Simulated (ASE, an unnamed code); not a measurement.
# Be(11-20)/LiH3O2(111) interface (228 atoms): cost and accuracy of settings

One fixed geometry of Be(11-20)/LiH3O2(111) interface (228 atoms) is solved on a ladder of settings. A setting counts as converged where the r.m.s. difference of forces stays under 1 % of the r.m.s. force.

Calculated with the unnamed code; Kohn-Sham DFT, PBE, PAW (set soft_2), plane waves.

**1. The structure**

The cell holds 228 atoms: 132 Be, 16 Li, 48 H and 32 O. Its edges and angles: a = 18.352 Å, b = 8.692 Å, c = 13.173 Å, α = 90.0°, β = 90.0°, γ = 78.1°. It derives from Be and LiH3O2. Hcp Be(11-20), 6 repeat layers, 11 surface cells, strained -0.00 and -0.00 %; C2/m (COD entry) LiH3O2(111), 2 layers, 2 cells, +2.08 and -1.83 %; outer planes 1.93 Å apart and 1.68 Å at the second interface of the periodic stack; not relaxed, displaced by a Gaussian of 0.02 Å; bonds to H set to neutron lengths (C-H 1.089, N-H 1.015, O-H 0.983, B-H 1.19 Å) where the listed ones are shorter. Regions: Be, 132 atoms (132 Be); LiH3O2, 96 atoms (16 Li, 48 H and 32 O).

Before any run, some limits are plain. The host structure and its lattice constant were typed by rule, without a check against the phase diagram.

**2. Plane-wave single point**

The first run fixes the reference, at a cutoff of 420 eV.

The input, input.yaml:

```yaml
crystal:
  lattice:
    - [18.3522, 0.0, 0.0]
    - [1.79109, 8.50566, 0.0]
    - [0.0, 0.0, 13.17329]
  atoms:
    - { symbol: Be, position: [0.90926, 0.45519, 0.99888] }
    - { symbol: Be, position: [0.78716, 0.56339, 0.9995] }
    - { symbol: Be, position: [0.86405, 0.67914, 0.08765] }
    - { symbol: Be, position: [0.74336, 0.78892, 0.08793] }
    - { symbol: Be, position: [0.81978, 0.90672, 0.1728] }
    - { symbol: Be, position: [0.78742, 0.55932, 0.17329] }
    - { symbol: Be, position: [0.86376, 0.68204, 0.25977] }
    - { symbol: Be, position: [0.74358, 0.78386, 0.26186] }
    - { symbol: Be, position: [0.81835, 0.91034, 0.34724] }
    - { symbol: Be, position: [0.78678, 0.5619, 0.34643] }
    - { symbol: Be, position: [0.8637, 0.6786, 0.4346] }
    - { symbol: Be, position: [0.74353, 0.7895, 0.43435] }
    - { symbol: Be, position: [0.7264, 0.36492, 0.99882] }
    - { symbol: Be, position: [0.60539, 0.46713, 0.00039] }
    - { symbol: Be, position: [0.68139, 0.58903, 0.08727] }
    - { symbol: Be, position: [0.56074, 0.69664, 0.08696] }
    - { symbol: Be, position: [0.63487, 0.82103, 0.1709] }
    - { symbol: Be, position: [0.60614, 0.46954, 0.17606] }
    - { symbol: Be, position: [0.67993, 0.59189, 0.25795] }
    - { symbol: Be, position: [0.56052, 0.69745, 0.25911] }
    - { symbol: Be, position: [0.63575, 0.82114, 0.34679] }
    - { symbol: Be, position: [0.60567, 0.46889, 0.34582] }
    - { symbol: Be, position: [0.68138, 0.59064, 0.43544] }
    - { symbol: Be, position: [0.5595, 0.69591, 0.43375] }
    - { symbol: Be, position: [0.54565, 0.27177, 0.00013] }
    - { symbol: Be, position: [0.42464, 0.37674, 0.00176] }
    - { symbol: Be, position: [0.49896, 0.50519, 0.08675] }
    - { symbol: Be, position: [0.37825, 0.60997, 0.08478] }
    - { symbol: Be, position: [0.45382, 0.72458, 0.17375] }
    - { symbol: Be, position: [0.42323, 0.37918, 0.17193] }
    - { symbol: Be, position: [0.49977, 0.49967, 0.26148] }
    - { symbol: Be, position: [0.3802, 0.60358, 0.2587] }
    [... 190 atom lines left out ...]
    - { symbol: O, position: [0.59327, 0.00874, 0.78008] }
    - { symbol: O, position: [0.34276, 0.50865, 0.77825] }
    - { symbol: O, position: [0.68528, 0.30011, 0.75874] }
    - { symbol: O, position: [0.54, 0.34607, 0.8711] }
    - { symbol: O, position: [0.43564, 0.7998, 0.75801] }
    - { symbol: O, position: [0.28883, 0.84682, 0.8721] }
kpoints:
  mp_grid: { grid: [1, 2, 1] }
hamiltonian:
  xc: pbe
scf:
  occupations: { method: gaussian, width: 0.025 }
output:
  forces: true
  stress: true
  populations: true
  dos:
    method: { smearing: { sigma: 0.08 } }
    de: 0.1
    projected: { site_lists: { Be: [Be], H: [H], Li: [Li], O: [O] } }
  eigenvalues: true
  write_density: true
  write_potential: true
  volumetric_format: npy
```

Run with:

```
$ dft run input.yaml --threads 4 --pin off --max-ram 8192MiB --backend cpu --events-out ev --progress --plain --runs-dir out
```

Numbers of over 12 decimals in the logs are rounded to 6 here.

Log:

```text
Engine: dft, x86_64-unknown-linux-gnu
Pseudopotentials: kind: paw
Pseudopotential: Be, paw, valence charge 2, recommended cutoff 420 eV (normal), Be.paw
Pseudopotential: Li, paw, valence charge 3, recommended cutoff 420 eV (normal), Li.paw
Pseudopotential: H, paw, valence charge 1, recommended cutoff 420 eV (normal), H.paw
Pseudopotential: O, paw, valence charge 6, recommended cutoff 420 eV (normal), O.paw
[... 5 lines on functional and potentials left out ...]
Crystal: 228 atoms, lattice volume = 2056.319 Å³
Basis set: ecut = 420 eV, 40213 PW (Γ), exchange–correlation on 250×120×180 points (8 copies of the dense FFT grid, shifted against one another)
Bands: 504, of which v1, the nominal top of the filled ones, is band 276 counted from 1 (275 counted from 0)
Symmetry: 1 space group operations
Space group: P1 (ITA 1), of the structure as read, at distance tolerance 1.3e-4 Å
k-points: 2
[... 9 lines on functional and potentials left out ...]
Initial density: superposition of atomic densities (neutral atoms: chi_scale 0, normalization atom), corrected by the library's trained network
Initial wavefunctions: pseudopotential atomic-orbital guess
Functional: x = pbe(κ = 0.804, μ = 0.219515), c = pbe(β = 0.066725)
SCF iter   1: F=—  HF=-34423.918978 eV  |F-HF|=—  |Δ(HF+E_count)|=         —  Δρ=6.89e-3  dr2=9.52e0  ethr=1.77e-3  ⟨swp⟩=10.0  Hψ=6680  notcnv=0  defer=131
preconditioner: auto → Resta (q_TF=auto, 2.191 Å⁻¹)  ε∞=4.0  [insulator: Δε(μ)=0.090 eV  Ē_g=10.016 eV  σ=0.025 eV  W_gap=0.99  n_scr=358 (ndim 8)  ℏωp=17.5 eV  f_vac=0.001  D(μ)=2.61/eV (n_scr^D=4)  ε∞_Penn≈4.0]
SCF iter   2: F=—  HF=-34423.108254 eV  |F-HF|=—  |Δ(HF+E_count)|=   8.11e-1  Δρ=3.13e-3  dr2=7.04e-1  ethr=1.73e-3  ⟨swp⟩=1.0  Hψ=1160  notcnv=0  defer=178
preconditioner: auto → Kerker (q_TF=auto, 2.191 Å⁻¹)  [metal: Δε(μ)=0.019 eV  Ē_g=9.988 eV  σ=0.025 eV  W_gap=0.41  n_scr=358 (ndim 8)  ℏωp=17.5 eV  f_vac=0.001  D(μ)=48.19/eV (n_scr^D=310)]
SCF iter   3: F=—  HF=-34423.039714 eV  |F-HF|=—  |Δ(HF+E_count)|=   6.85e-2  Δρ=1.85e-3  dr2=2.63e-1  ethr=1.28e-4  ⟨swp⟩=1.5  Hψ=581  notcnv=0  defer=437
preconditioner: auto → Resta (q_TF=auto, 2.191 Å⁻¹)  ε∞=4.1  [insulator: Δε(μ)=0.028 eV  Ē_g=9.988 eV  σ=0.025 eV  W_gap=0.57  n_scr=358 (ndim 8)  ℏωp=17.5 eV  f_vac=0.001  D(μ)=59.33/eV (n_scr^D=412)  ε∞_Penn≈4.1]
SCF iter   4: F=—  HF=-34423.011378 eV  |F-HF|=—  |Δ(HF+E_count)|=   2.83e-2  Δρ=1.24e-3  dr2=3.73e-1  ethr=4.76e-5  ⟨swp⟩=3.5  Hψ=1035  notcnv=0  defer=437
SCF iter   5: F=—  HF=-34422.988000 eV  |F-HF|=—  |Δ(HF+E_count)|=   2.34e-2  Δρ=4.23e-4  dr2=1.37e-2  ethr=4.76e-5  ⟨swp⟩=2.0  Hψ=717  notcnv=0  defer=437
SCF iter   6: F=—  HF=-34422.985943 eV  |F-HF|=—  |Δ(HF+E_count)|=   2.06e-3  Δρ=1.93e-4  dr2=4.28e-3  ethr=2.49e-6  ⟨swp⟩=2.0  Hψ=966  notcnv=0  defer=437
SCF iter   7: F=—  HF=-34422.985654 eV  |F-HF|=—  |Δ(HF+E_count)|=   2.89e-4  Δρ=8.54e-5  dr2=8.31e-4  ethr=7.76e-7  ⟨swp⟩=2.0  Hψ=999  notcnv=0  defer=437
SCF iter   8: F=—  HF=-34422.985623 eV  |F-HF|=—  |Δ(HF+E_count)|=   3.01e-5  Δρ=3.77e-5  dr2=1.10e-4  ethr=1.51e-7  ⟨swp⟩=2.0  Hψ=839  notcnv=0  defer=437
SCF iter   9: F=—  HF=-34422.985632 eV  |F-HF|=—  |Δ(HF+E_count)|=   8.90e-6  Δρ=1.54e-5  dr2=5.78e-5  ethr=1.99e-8  ⟨swp⟩=2.5  Hψ=826  notcnv=0  defer=437
SCF iter  10: F=—  HF=-34422.984968 eV  |F-HF|=—  |Δ(HF+E_count)|=   6.64e-4  Δρ=7.08e-6  dr2=5.03e-6  ethr=1.05e-8  ⟨swp⟩=3.0  Hψ=1645  notcnv=0  defer=437
SCF iter  11: F=—  HF=-34422.984969 eV  |F-HF|=—  |Δ(HF+E_count)|=   5.49e-7  Δρ=2.88e-6  dr2=7.30e-7  ethr=9.11e-10  ⟨swp⟩=2.0  Hψ=699  notcnv=0  defer=437
SCF iter  12: F=—  HF=-34422.984969 eV  |F-HF|=—  |Δ(HF+E_count)|=   1.53e-7  Δρ=1.49e-6  dr2=4.11e-7  ethr=1.32e-10  ⟨swp⟩=2.0  Hψ=941  notcnv=0  defer=437
SCF iter  13: F=-34422.984969 eV  HF=-34422.984969 eV  |F-HF|=2.28e-8  |Δ(HF+E_count)|=   9.26e-9  Δρ=6.19e-7  dr2=3.44e-8  ethr=1.81e-11  ⟨swp⟩=19.0  Hψ=8480  notcnv=0
SCF 1 converged in 13 iterations: F = -34422.984969 eV  dr2 = 3.44e-8
  greatest PAW one-centre occupation: 1.000 electrons in one spin orbital (limit 2), on the Li atom at site 204 (counted from 0), in its partial waves of l = 0
SCF converged after 13 iterations
Free energy (F): -34422.984969 eV
Harris-Foulkes:  -34422.984969 eV  (|F-HF|=2.28e-8)
Internal energy: -34422.963415 eV  (E = F + TS)
E sigma→0 (E₀):  -34422.974192 eV
Entropy (-TS):   -0.021553 eV (-0.095 meV/atom)
Fermi energy:    5.015806 eV
--- Per-component energies (eV) ---
  E_band       = -2419.604894
  E_kinetic    = 9175.975682
  E_local      = -24200.554901  (includes V_loc(G=0)·N_el)
  E_nonlocal   = 1666.925748
  E_hartree    = 9457.040338
  E_xc         = -5482.363251
  E_vxc        = -6415.293913  (∫ρ·V_xc dr)
  E_paw        = -13277.563754  (= ΣΔE_a)
  E_vpaw       = -1560.759250  (= ΣTr[D̂ρ^β])
  E_aug_tail   = 0.024802  (compensation charges beyond the density's cutoff)
  E_ewald      = -11762.448080
  E_smearing   = -0.021553  (= −TS)
  E_closure    = 0.000000  (closes the sum)
  Σ components = -34422.984969   (vs F -34422.984969, Δ=0.00e0)
--- Forces (eV/Å), atoms counted from 1 ---
  atom   1  Be     0.04899746     0.21388826     0.96100618
  atom   2  Be    -0.07849126    -0.20166276     0.69698832
  atom   3  Be    -0.05458393     0.22533265    -0.44391028
  atom   4  Be    -0.26194227    -0.19931201    -0.01365095
  atom   5  Be    -0.41951726     0.22553527    -0.08987879
  atom   6  Be     0.16437944     0.03495999     0.00521541
  atom   7  Be    -0.17193765    -0.00799710     0.37304847
  atom   8  Be    -0.17597993     0.22849544     0.00155643
  atom   9  Be     0.01682699     0.15155819     0.25456329
  atom  10  Be     0.04986524    -0.25202729     0.38529508
  atom  11  Be    -0.29338067     0.33108715     1.12323053
  atom  12  Be    -0.35102868    -0.00421693    -1.70663656
  atom  13  Be     0.10246896    -0.30709125     0.61297580
  atom  14  Be     0.33008206     0.50853459     1.10622893
[...]
atom 227  O      1.01350392    -0.47404012     0.47632221
  atom 228  O      1.61781604    -0.05175456    -0.13911767
  max |Σ_I F_I| component: 3.01e-4 eV/Å
--- Stress (GPa, compression-positive) ---
       -6.345504      -0.194352       0.117047
       -0.194362      -4.999601       0.300144
        0.117033       0.300140      -3.131523
  P = ⅓ Tr σ = -4.8255 GPa (-48.255 kbar)
--- Band table (eV) ---
  k-point 0: bands = ["-41.2262", "-41.0745", "-40.9666", "-40.8801", [... 488 levels ...], "13.1090", "13.1164", "13.1352", "13.1448", "13.1952", "13.2287", "13.2396", "13.2969", "13.3411", "13.3603", "13.3836", "13.4211"]
  k-point 1: bands = ["-41.2262", "-41.0745", "-40.9666", "-40.8801", [... 488 levels ...], "13.1534", "13.1686", "13.1894", "13.2218", "13.2579", "13.2886", "13.3223", "13.3566", "13.3832", "13.4161", "13.4311", "13.4801"]
--- Löwdin populations: 228 sites ---
  site symbol       q [e]
     0     Be      1.1769
     1     Be      1.1676
     2     Be      1.2912
[...]
227      O      7.0086
  spilling = 0.176772 (of n_electrons = 552.000000)
```

Elapsed: 76 s, on 4 threads of Intel Xeon Platinum 8488C (Sapphire Rapids), shared host; peak memory 6.2 GiB; 4.9 min of CPU time.

The program notes that it cut back its work space to fit the memory limit.

The run gave:

```
free energy                             : -34422.9850 eV
free energy per atom                    : -150.9780 eV/atom
SCF cycles                              : 13
pressure                                : -4.826 GPa
r.m.s. force component                  : 0.8318 eV/Å
longest force                           : 3.976 eV/Å
Fermi energy                            : 5.016 eV
levels partly filled by over 2 per cent : 5
spilling of the projection              : 0.1768
```

The r.m.s. force component of 0.83 eV/Å and the pressure of -4.8 GPa set the scale for the differences below.

**3. RPW86 exchange with PBE correlation+rVV10**

The model changes to rPW86 exchange with PBE correlation+rVV10: the semilocal functional is swapped along with the treatment of dispersion, so the differences belong to both.

This step: Kohn-Sham DFT, rPW86 exchange with PBE correlation+rVV10, PAW (set soft_2), plane waves (unnamed code).

input.yaml, the sections that differ from step 2:

```yaml
hamiltonian:
  xc: { exchange: rpw86, correlation: pbe }
  dispersion: rvv10
output:
  forces: true
  stress: true
  populations: intrinsic
  dos:
    method: { smearing: { sigma: 0.15 } }
    de: 0.1
    projected: { site_lists: { Be: [Be], H: [H], Li: [Li], O: [O] } }
  eigenvalues: true
# crystal, kpoints, scf: as in step 2
```

Log:

```text
[...]
Crystal: 228 atoms, lattice volume = 2056.319 Å³
Basis set: ecut = 420 eV, 40213 PW (Γ), exchange–correlation on 288×144×200 points (8 copies of the dense FFT grid, shifted against one another)
Bands: 504, of which v1, the nominal top of the filled ones, is band 276 counted from 1 (275 counted from 0)
Symmetry: 1 space group operations
[...]
k-points: 2
[... 5 lines on functional and potentials left out ...]
rVV10 density: all electrons in the spheres
[...]
SCF iter   1: F=—  HF=-34839.539343 eV  |F-HF|=—  |Δ(HF+E_count)|=         —  Δρ=9.77e-3  dr2=1.20e1  ethr=1.77e-3  ⟨swp⟩=10.0  Hψ=6593  notcnv=0  defer=131
[...]
SCF iter  11: F=—  HF=-34838.434342 eV  |F-HF|=—  |Δ(HF+E_count)|=   6.98e-8  Δρ=1.36e-6  dr2=1.17e-7  ethr=3.92e-10  ⟨swp⟩=2.0  Hψ=622  notcnv=0  defer=437
SCF iter  12: F=-34838.434341 eV  HF=-34838.434342 eV  |F-HF|=2.04e-8  |Δ(HF+E_count)|=   2.71e-9  Δρ=5.32e-7  dr2=2.87e-8  ethr=1.81e-11  ⟨swp⟩=14.5  Hψ=6220  notcnv=0
SCF 1 converged in 12 iterations: F = -34838.434341 eV  dr2 = 2.87e-8
[...]
SCF converged after 12 iterations
Free energy (F): -34838.434341 eV
[...]
Internal energy: -34838.414232 eV  (E = F + TS)
E sigma→0 (E₀):  -34838.424287 eV
Entropy (-TS):   -0.020109 eV (-0.088 meV/atom)
Fermi energy:    4.947885 eV
[...]
Σ components = -34838.434341   (vs F -34838.434341, Δ=0.00e0)
--- Forces (eV/Å), atoms counted from 1 ---
  atom   1  Be     0.03670089     0.28767091     1.01428660
  atom   2  Be    -0.07494813    -0.25943615     0.75056018
  atom   3  Be    -0.05513964     0.22194913    -0.44998130
  atom   4  Be    -0.27043389    -0.20634055    -0.00077054
[...]
atom 228  O      1.69088502    -0.03555815    -0.14627625
  max |Σ_I F_I| component: 6.04e-4 eV/Å
--- Stress (GPa, compression-positive) ---
       -7.065139      -0.202692       0.067338
       -0.202720      -5.983641       0.282250
        0.067299       0.282237      -3.987099
  P = ⅓ Tr σ = -5.6786 GPa (-56.786 kbar)
--- Band table (eV) ---
[...]
--- intrinsic populations: 228 sites ---
  site symbol       q [e]
     0     Be      1.7510
     1     Be      1.7679
     2     Be      1.8191
[...]
227      O      7.3791
  spilling = 0.000000 (of n_electrons = 552.000000)
```

Elapsed: 1.8 min, on 4 threads; peak memory 6.7 GiB; 7.1 min of CPU time.

Keys that differ from the reference: hamiltonian.dispersion = "rvv10", hamiltonian.xc removed, hamiltonian.xc.correlation = "pbe" and hamiltonian.xc.exchange = "rpw86".

Forces differ from the reference by 60 meV/Å r.m.s., 7.2 % of their size; the pressure by -0.85 GPa. It took 1.8 min and 12 cycles; the reference's time can't be set against it, since the two runs asked for unlike analyses.

**4. Functional r2SCAN (500 eV)**

The meta-GGA r2SCAN uses the kinetic energy density as well as the density and its gradient. Besides, the cutoff goes from 420 to 500 eV.

This step: Kohn-Sham DFT, r2SCAN, PAW (set soft_2), plane waves (unnamed code).

input.yaml, the sections that differ from step 3:

```yaml
hamiltonian:
  xc: r2scan
output:
  forces: true
  stress: true
  populations: true
  dos:
    method: { smearing: { sigma: 0.1 } }
    de: 0.1
    projected: { site_lists: { Be: [Be], H: [H], Li: [Li], O: [O] } }
  eigenvalues: true
# crystal, kpoints, scf: as in step 3
```

Log:

```text
[...]
Crystal: 228 atoms, lattice volume = 2056.319 Å³
Basis set: ecut = 500 eV, 52167 PW (Γ), exchange–correlation on 540×256×400 points (64 copies of the dense FFT grid, shifted against one another)
Bands: 504, of which v1, the nominal top of the filled ones, is band 276 counted from 1 (275 counted from 0)
Symmetry: 1 space group operations
[...]
k-points: 2
[...]
SCF iter   1: F=—  HF=-34543.543676 eV  |F-HF|=—  |Δ(HF+E_count)|=         —  Δρ=8.28e-3  dr2=8.63e0  dr2_τ=6.46e0  ethr=1.77e-3  ⟨swp⟩=11.0  Hψ=10651  notcnv=0  defer=337
[...]
SCF iter  15: F=—  HF=-34543.718001 eV  |F-HF|=—  |Δ(HF+E_count)|=   1.19e-8  Δρ=9.27e-7  dr2=1.17e-7  dr2_τ=8.03e-10  ethr=1.81e-11  ⟨swp⟩=55.5  Hψ=8856  notcnv=0
SCF iter  16: F=-34543.718001 eV  HF=-34543.718001 eV  |F-HF|=8.73e-11  |Δ(HF+E_count)|=  7.28e-10  Δρ=4.55e-7  dr2=7.09e-9  dr2_τ=1.78e-10  ethr=1.81e-11  ⟨swp⟩=3.0  Hψ=2812  notcnv=0
SCF 1 converged in 16 iterations: F = -34543.718001 eV  dr2 = 7.09e-9
[...]
SCF converged after 16 iterations
Free energy (F): -34543.718001 eV
[...]
Internal energy: -34543.702207 eV  (E = F + TS)
E sigma→0 (E₀):  -34543.710104 eV
Entropy (-TS):   -0.015793 eV (-0.069 meV/atom)
Fermi energy:    5.084700 eV
[...]
Σ components = -34543.718001   (vs F -34543.718001, Δ=0.00e0)
--- Forces (eV/Å), atoms counted from 1 ---
  atom   1  Be     0.06461630     0.26171945     1.02498385
  atom   2  Be    -0.09520139    -0.24068008     0.73212362
  atom   3  Be    -0.05938480     0.23742945    -0.45696406
  atom   4  Be    -0.27876536    -0.20117956    -0.00289135
[...]
atom 228  O      1.34447050    -0.14237796    -0.42113068
  max |Σ_I F_I| component: 1.05e-4 eV/Å
--- Stress (GPa, compression-positive) ---
       -7.659475      -0.282644       0.103375
       -0.282636      -6.005957       0.358393
        0.103374       0.358395      -3.785501
  P = ⅓ Tr σ = -5.8170 GPa (-58.170 kbar)
--- Band table (eV) ---
[...]
--- Löwdin populations: 228 sites ---
  site symbol       q [e]
     0     Be      1.1761
     1     Be      1.1665
     2     Be      1.2969
[...]
227      O      7.0301
  spilling = 0.175659 (of n_electrons = 552.000000)
```

The job ended after 3.6 min (4 threads; peak memory 7.5 GiB; 14 min of CPU time).

The program notes that it cut back its work space to fit the memory limit.

Forces differ from the reference by 154 meV/Å r.m.s., 18 % of their size; the pressure by -0.99 GPa. It took 3.6 min and 16 cycles; the reference's time can't be set against it, since the two runs asked for unlike analyses.

[end of part 1 of 3]

[Logs are printed without paths, hosts, clocks, repeated set-up lines and the standing remarks that a program may print on its own settings, such as how far it seeks lower states.]

[Hosts, paths, dates, database ids (printed as entryN), source tags and the programs' standing remarks are cut or masked in the printed files.]
